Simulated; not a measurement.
# Si on Al(100): change of the work function, part 2 of 2

Aim: the work function of Al(100) at several coverages of Si (hollow site), and the dipole that each adsorbate carries.

Plane-wave DFT, LDA, built-in PAW.

So far, work function, upper face (eV): step 2 (the clean slab) 4.49; step 3 (65 atoms, coverage 0.0625 ML, cell 4x4) 4.61; step 4 (37 atoms, coverage 0.111 ML, cell 3x3) 4.72; step 5 (17 atoms, coverage 0.25 ML, cell 2x2) 4.93; step 6 (18 atoms, coverage 0.5 ML, cell 2x2) 5.20.

**7. The covered slab, k-mesh 10×10×1, coverage 1 ML**

System of this step: Si/Al(100). The cell holds 5 atoms: 4 Al and 1 Si. Cell: a = 2.864 Å, b = 2.864 Å, c = 25.471 Å, α = 90.0°, β = 90.0°, γ = 90.0°. Vacuum lies along c.

File input.yaml:

```yaml
crystal:
  lattice:
    - [2.8637824638, 0.0, 0.0]
    - [0.0, 2.8637824638, 0.0]
    - [0.0, 0.0, 25.4709988244]
  atoms:
    - { symbol: Al, position: [0.5, 0.5, 0.3533430339] }
    - { symbol: Al, position: [0.0, 0.0, 0.4328452164] }
    - { symbol: Al, position: [0.5, 0.5, 0.5139455512] }
    - { symbol: Al, position: [0.0, 0.0, 0.5934962226] }
    - { symbol: Si, position: [0.5, 0.5, 0.6466569661] }
kpoints:
  mp_grid: { grid: [10, 10, 1] }
hamiltonian:
  xc: lda
scf:
  occupations: { method: fermi_dirac, width: 0.1 }
  convergence: { dr2_threshold: 1.0e-08 }
efield:
  axis: 3
  dipole_correction: true
  ramp_position: 0.97
  ramp_width: 0.06
relax:
  f_tol: 0.02
  max_steps: 60
  constraints: [{ sites: [0, 1] }]
output:
  bader: true
  write_potential: true
  write_density: true
  volumetric_format: npy
```

Command:

```console
$ dft run input.yaml --threads 4 --pin off --max-ram 6144MiB --backend cpu --events-out ev --progress --plain --runs-dir out
```

The job ended after 11 s (4 threads of Arm Neoverse V2, shared host; peak memory 0.4 GiB).

The relaxation took 4 steps and lowered the energy by 0.41 eV; the largest force on the free atoms ends at 0.0077 eV/Å.

The covered face has 4.99 eV, +0.50 eV against the clean one; the bare back face has moved by +0.03 eV, a measure of how thin the slab is.

**8. Work function against coverage**

This step: plane-wave DFT, LDA, built-in PAW; work function against coverage.

The runs are now put side by side.

This step gave:

```yaml
work_function_of_the_clean_face: 4.490 eV
largest_change_of_the_work_function: 0.7112 eV
```

Work function of the covered face against coverage:

| coverage (adsorbates/nm²) | work function of the covered face (eV) |
| --- | --- |
| 0.00 | 4.49 |
| 0.76 | 4.61 |
| 1.35 | 4.72 |
| 3.05 | 4.93 |
| 6.10 | 5.20 |
| 12.19 | 4.99 |

The dipole per adsorbate comes from the change of the cell's dipole. Coverage, by row:

| coverage (1/nm²) | coverage (ML) | work function (eV) | change (eV) | dipole per adsorbate, positive end outwards (debye) | mean height of the added atoms over the highest substrate atom (Å) |
| --- | --- | --- | --- | --- | --- |
| 0.7621 | 0.0625 | 4.608 | 0.1181 | -0.437 | 1.488 |
| 1.355 | 0.1111 | 4.722 | 0.2326 | -0.392 | 1.498 |
| 3.048 | 0.25 | 4.929 | 0.4389 | -0.355 | 1.47 |
| 6.097 | 0.5 | 5.201 | 0.7112 | -0.287 | 1.518 |
| 12.19 | 1 | 4.993 | 0.5027 | -0.103 | 1.747 |

**9. The slab at 0.25 ML, atoms frozen**

This step: plane-wave DFT, LDA, built-in PAW.

System of this step: Si/Al(100). The cell holds 17 atoms: 16 Al and 1 Si. Cell: a = 5.728 Å, b = 5.728 Å, c = 25.471 Å, α = 90.0°, β = 90.0°, γ = 90.0°. Vacuum lies along c.

To see where the charge goes, the covered slab, the bare substrate and the adsorbate layer are each run at the same frozen positions and on the same grid.

File input.yaml:

```yaml
crystal:
  lattice:
    - [5.7275649276, 0.0, 0.0]
    - [0.0, 5.7275649276, 0.0]
    - [0.0, 0.0, 25.4709988244]
  atoms:
    - { symbol: Al, position: [0.25, 0.25, 0.3533430339] }
    - { symbol: Al, position: [0.0, 0.0, 0.4328452164] }
    - { symbol: Al, position: [0.25, 0.25, 0.5176490862] }
    - { symbol: Al, position: [-0.0066698596, -0.0066698596, 0.5956942025] }
    - { symbol: Al, position: [0.25, 0.75, 0.3533430339] }
    - { symbol: Al, position: [0.0, 0.5, 0.4328452164] }
    - { symbol: Al, position: [0.25, 0.75, 0.516220216] }
    - { symbol: Al, position: [-0.0066698596, 0.5066698596, 0.5956942025] }
    - { symbol: Al, position: [0.75, 0.25, 0.3533430339] }
    - { symbol: Al, position: [0.5, 0.0, 0.4328452164] }
    - { symbol: Al, position: [0.75, 0.25, 0.516220216] }
    - { symbol: Al, position: [0.5066698596, -0.0066698596, 0.5956942025] }
    - { symbol: Al, position: [0.75, 0.75, 0.3533430339] }
    - { symbol: Al, position: [0.5, 0.5, 0.4328452164] }
    - { symbol: Al, position: [0.75, 0.75, 0.5111720569] }
    - { symbol: Al, position: [0.5066698596, 0.5066698596, 0.5956942025] }
    - { symbol: Si, position: [0.25, 0.25, 0.6534045934] }
kpoints:
  mp_grid: { grid: [5, 5, 1] }
hamiltonian:
  xc: lda
scf:
  occupations: { method: fermi_dirac, width: 0.1 }
  convergence: { dr2_threshold: 1.0e-08 }
efield:
  axis: 3
  dipole_correction: true
  ramp_position: 0.97
  ramp_width: 0.06
output:
  write_potential: true
  write_density: true
  volumetric_format: npy
```

It took 6.5 s on 4 threads; peak memory 1.1 GiB.

This step gave:

- energy at zero smearing: -8809.5821 eV
- work function, upper face: 4.929 eV
- work function, lower face: 4.522 eV
- dipole along the normal: -0.07370 e·Å
- step between the vacuum levels: 0.4065 eV

The work function of the upper face is 4.93 eV.

**10. The substrate of the 0.25 ML cell alone**

System of this step: Si/Al(100), substrate alone, atoms held. The cell holds 16 atoms: 16 Al. Cell: a = 5.728 Å, b = 5.728 Å, c = 25.471 Å, α = 90.0°, β = 90.0°, γ = 90.0°. Vacuum lies along c.

The second part, atoms unmoved.

Edit input.yaml of step 9 so:

```diff
@@ -22,3 +22,2 @@
     - { symbol: Al, position: [0.5066698596, 0.5066698596, 0.5956942025] }
-    - { symbol: Si, position: [0.25, 0.25, 0.6534045934] }
 kpoints:
```

Elapsed: 5.3 s, on 4 threads; peak memory 1 GiB; 20 s of CPU time.

Numbers from this step:

- energy at zero smearing: -8201.1156 eV
- work function, upper face: 4.470 eV
- dipole along the normal: 0.002470 e·Å

The work function of the upper face is 4.47 eV.

**11. The adsorbate layer of the 0.25 ML cell alone**

System of this step: Si/Al(100), adsorbate layer alone, atoms held. The cell holds 1 atom: 1 Si. Cell: a = 5.728 Å, b = 5.728 Å, c = 25.471 Å, α = 90.0°, β = 90.0°, γ = 90.0°. Vacuum lies along c.

The third part; a free layer of atoms may carry a moment, so spin is on.

input.yaml, the sections that differ from step 10:

```yaml
crystal:
  lattice:
    - [5.7275649276, 0.0, 0.0]
    - [0.0, 5.7275649276, 0.0]
    - [0.0, 0.0, 25.4709988244]
  atoms:
    - { symbol: Si, position: [0.25, 0.25, 0.6534045934], spin: 1.0 }
magnetization:
  spin_polarized: true
# kpoints, hamiltonian, scf, efield, output: as in step 10
```

It took 4.4 s on 4 threads; peak memory 0.73 GiB.

Numbers from this step:

```yaml
energy_at_zero_smearing: -603.5269 eV
total_moment: 2.000 μB
site_moments: 1.875 μB
work_function_upper_face: 4.613 eV
dipole_along_the_normal: 4.02e-7 e·Å
```

Site moment by atom:

| atom | site moment (μB) |
| --- | --- |
| Si1 | 1.88 |

The free layer carries a moment of 2.0 μB a cell.

**12. Density difference at 0.25 ML**

This step: plane-wave DFT, LDA, built-in PAW; density difference on adsorption.

The densities of the parts are taken from that of the whole and averaged over planes; the first moment of what is left gives the step in the potential.

This step gave:

- largest charge moved: -0.003568 e/Å²
- potential step from the moved charge: 0.4203 eV

The electron density difference oscillates, so the rows of the table below give means over windows of 1 Å about each position, cut where the curve ends. Its maxima inside the range that stand out by 2 % of the span (Å: e/Å³): 11.0: 9.7e-4, 13.3: 0.00103, 16.1: 0.00549. Its minima: 9.9: -5.1e-4, 12.2: -0.00105, 14.9: -0.00430, 17.1: -7.3e-4.

Planar mean, whole system less its parts. The electron density difference by z; means over each step:

| z (Å) | electron density difference (e/Å³) |
| --- | --- |
| 3 | 7.2e-8 |
| 4 | 5.6e-7 |
| 5 | 3.7e-6 |
| 6 | 1.7e-5 |
| 7 | 3.2e-5 |
| 8 | 1.6e-5 |
| 9 | -2.5e-5 |
| 10 | -3.4e-4 |
| 11 | 6.9e-4 |
| 12 | -6.8e-4 |
| 13 | 4.6e-4 |
| 14 | -6.1e-4 |
| 15 | -0.00306 |
| 16 | 0.00398 |
| 17 | 2.1e-4 |
| 18 | -4.4e-4 |
| 19 | -2.0e-4 |
| 20 | -3.8e-5 |
| 21 | -4.9e-6 |
| 22 | -5.4e-7 |

Planar mean, whole system less its parts. Table of electrons moved below z by z:

| z (Å) | electrons moved below z (e/Å²) |
| --- | --- |
| 4.0 | 2.7e-7 |
| 4.5 | 7.4e-7 |
| 5.0 | 2.0e-6 |
| 5.5 | 4.8e-6 |
| 6.0 | 1.1e-5 |
| 6.5 | 2.3e-5 |
| 7.0 | 4.0e-5 |
| 7.5 | 5.4e-5 |
| 8.0 | 5.4e-5 |
| 8.5 | 7.6e-5 |
| 9.0 | 1.3e-4 |
| 9.5 | 1.7e-5 |
| 10.0 | -2.2e-4 |
| 10.5 | -2.8e-4 |
| 11.0 | 1.3e-4 |
| 11.5 | 4.1e-4 |
| 12.0 | 9.1e-5 |
| 12.5 | -3.3e-4 |
| 13.0 | -2.3e-4 |
| 13.5 | 2.4e-4 |
| 14.0 | 2.5e-4 |
| 14.5 | -6.2e-4 |
| 15.0 | -0.00261 |
| 15.5 | -0.00348 |
| 16.0 | -0.00150 |
| 16.5 | 7.0e-4 |
| 17.0 | 9.5e-4 |
| 17.5 | 6.5e-4 |
| 18.0 | 4.2e-4 |
| 18.5 | 2.2e-4 |
| 19.0 | 9.6e-5 |
| 19.5 | 3.7e-5 |
| 20.0 | 1.3e-5 |
| 20.5 | 4.6e-6 |
| 21.0 | 1.6e-6 |
| 21.5 | 5.1e-7 |
| 22.0 | 1.7e-7 |

**13. The same run with other settings: efield.ramp_width = 0.15**

This step: plane-wave DFT, LDA, built-in PAW.

System of this step: Si/Al(100). The cell holds 5 atoms: 4 Al and 1 Si. Its edges and angles: a = 2.864 Å, b = 2.864 Å, c = 25.471 Å, α = 90.0°, β = 90.0°, γ = 90.0°. Vacuum lies along c.

A run with a changed input: it repeats the earlier run at 1 ML with efield.ramp_width from 0.06 to 0.15.

File input.yaml:

```yaml
crystal:
  lattice:
    - [2.8637824638, 0.0, 0.0]
    - [0.0, 2.8637824638, 0.0]
    - [0.0, 0.0, 25.4709988244]
  atoms:
    - { symbol: Al, position: [0.5, 0.5, 0.3533430339] }
    - { symbol: Al, position: [0.0, 0.0, 0.4328452164] }
    - { symbol: Al, position: [0.5, 0.5, 0.5139455512] }
    - { symbol: Al, position: [0.0, 0.0, 0.5934962226] }
    - { symbol: Si, position: [0.5, 0.5, 0.6466569661] }
kpoints:
  mp_grid: { grid: [10, 10, 1] }
hamiltonian:
  xc: lda
scf:
  occupations: { method: fermi_dirac, width: 0.1 }
  convergence: { dr2_threshold: 1.0e-08 }
efield:
  axis: 3
  dipole_correction: true
  ramp_position: 0.97
  ramp_width: 0.15
relax:
  f_tol: 0.02
  max_steps: 60
  constraints: [{ sites: [0, 1] }]
output:
  bader: true
  write_potential: true
  write_density: true
  volumetric_format: npy
```

The job ended after 10 s (4 threads; peak memory 0.41 GiB; 40 s of CPU time).

The steps of the relaxation:

| step | energy less that of the first step (eV) | largest force component (eV/Å) |
| --- | --- | --- |
| 1 | 0.0000 | 2.1439 |
| 2 | -0.2901 | 1.1291 |
| 3 | -0.4042 | 0.2167 |
| 4 | -0.4092 | 0.0077 |

Forces are held to the 8 operations that the run works with; a distortion that breaks them can't arise in this run.

The atoms that moved most (Å):

| atom | dx | dy | dz | length |
| --- | --- | --- | --- | --- |
| Si5 | 0.000 | 0.000 | 0.324 | 0.324 |
| Al4 | 0.000 | 0.000 | -0.069 | 0.069 |
| Al3 | 0.000 | 0.000 | -0.018 | 0.018 |

The relaxed structure:

```xyz
5
Lattice="2.8638 0.0000 0.0000 0.0000 2.8638 0.0000 0.0000 0.0000 25.4710" Properties=species:S:1:pos:R:3
Al    1.4319    1.4319    9.0000
Al    0.0000    0.0000   11.0250
Al    1.4319    1.4319   13.0730
Al    0.0000    0.0000   15.0479
Si    1.4319    1.4319   16.7949
```

Numbers from this step:

```yaml
energy_at_zero_smearing: -2658.6653 eV
work_function_upper_face: 4.992 eV
work_function_lower_face: 4.519 eV
dipole_along_the_normal: -0.02144 e·Å
step_between_the_vacuum_levels: 0.4731 eV
```

| quantity | this run | earlier run | difference |
| --- | --- | --- | --- |
| work function, upper face (eV) | 4.992 | 4.993 | -4.3e-5 |
| work function, lower face (eV) | 4.519 | 4.519 | -6.0e-5 |
| dipole along the normal (e·Å) | -0.02144 | -0.02144 | 1.1e-6 |

Nothing in the table moves by 0.01 in its unit (for the dipole 0.5 % and 5e-5 e·Å).

**14. A changed input**

System of this step: Al(100). The cell holds 4 atoms: 4 Al. Cell: a = 5.412 Å, b = 5.412 Å, c = 45.495 Å, α = 90.0°, β = 90.0°, γ = 90.0°. Vacuum lies along c.

An input spoilt on purpose, to show how the run answers: it repeats the earlier run at 0 ML with crystal.lattice to [[5.41176447, 0.0, 0.0], [0.0, 5.41176447, 0.0], [0.0, 0.0, 45.49515586]], and scf.max_iter set to 60.

File input.yaml:

```yaml
crystal:
  lattice:
    - [5.41176447, 0.0, 0.0]
    - [0.0, 5.41176447, 0.0]
    - [0.0, 0.0, 45.49515586]
  atoms:
    - { symbol: Al, position: [0.5, 0.5, 0.3738317757] }
    - { symbol: Al, position: [0.0, 0.0, 0.4579439252] }
    - { symbol: Al, position: [0.5, 0.5, 0.5420560748] }
    - { symbol: Al, position: [0.0, 0.0, 0.6261682243] }
kpoints:
  mp_grid: { grid: [10, 10, 1] }
hamiltonian:
  xc: lda
scf:
  occupations: { method: fermi_dirac, width: 0.1 }
  convergence: { dr2_threshold: 1.0e-08 }
  max_iter: 60
efield:
  axis: 3
  dipole_correction: true
  ramp_position: 0.97
  ramp_width: 0.06
relax:
  f_tol: 0.02
  max_steps: 60
  constraints: [{ sites: [0, 1] }]
output:
  write_potential: true
  write_density: true
  volumetric_format: npy
```

The job ended after 6 min (4 threads; peak memory 1.5 GiB; 23 min of CPU time).

| quantity | this run | earlier run | difference |
| --- | --- | --- | --- |
| work function, upper face (eV) | 3.912 | 4.490 | -0.58 |
| dipole along the normal (e·Å) | -0.02343 | 3.69e-5 | -0.023 |

What moves beyond 0.01 in its unit (for the dipole 0.5 % and 5e-5 e·Å): dipole along the normal (-0.0235 e·Å) and work function, upper face (-0.578 eV).

The fault (a lattice typed in bohr) shows in the results, which are not taken further.

**15. Summary of results**

```yaml
work_function_of_the_clean_face: 4.49 eV
work_function_at_0p062_ml: 4.61 eV
work_function_at_0p11_ml: 4.72 eV
work_function_at_0p25_ml: 4.93 eV
work_function_at_0p5_ml: 5.20 eV
work_function_at_1_ml: 4.99 eV
dipole_per_adsorbate_at_0p062_ml_positive_end_outwards: -0.44 D
step_of_the_potential_from_the_moved_charge_at_0p25_ml_upper_less_lower_side_atoms_held: 0.420 eV
```

What this shows: At the lowest coverage Si changes the work function of Al(100) by under 0.15 eV, within the error of so thin a slab; the largest change, +0.71 eV, comes at higher coverage. The dipole per adsorbate falls from 0.44 to 0.10 D as the layer fills. Neighbouring dipoles depolarise each other, and heights and bonding change with coverage too. The slab has 4 layers, at the tabulated experimental lattice constant, one starting site was run, and quantum-size effects of a slab this thin can reach one or two tenths of an eV.

[Logs are printed without paths, hosts, clocks, repeated set-up lines and the standing remarks that a program may print on its own settings, such as how far it seeks lower states.]

[Hosts, paths, dates, database ids (printed as entryN), source tags and the programs' standing remarks are cut or masked in the printed files.]

[Maps of the electrostatic potential energy from the program leave out the sawtooth potential of an applied field or a dipole correction, so their vacuum need not be flat; planar profiles and work functions include it.]
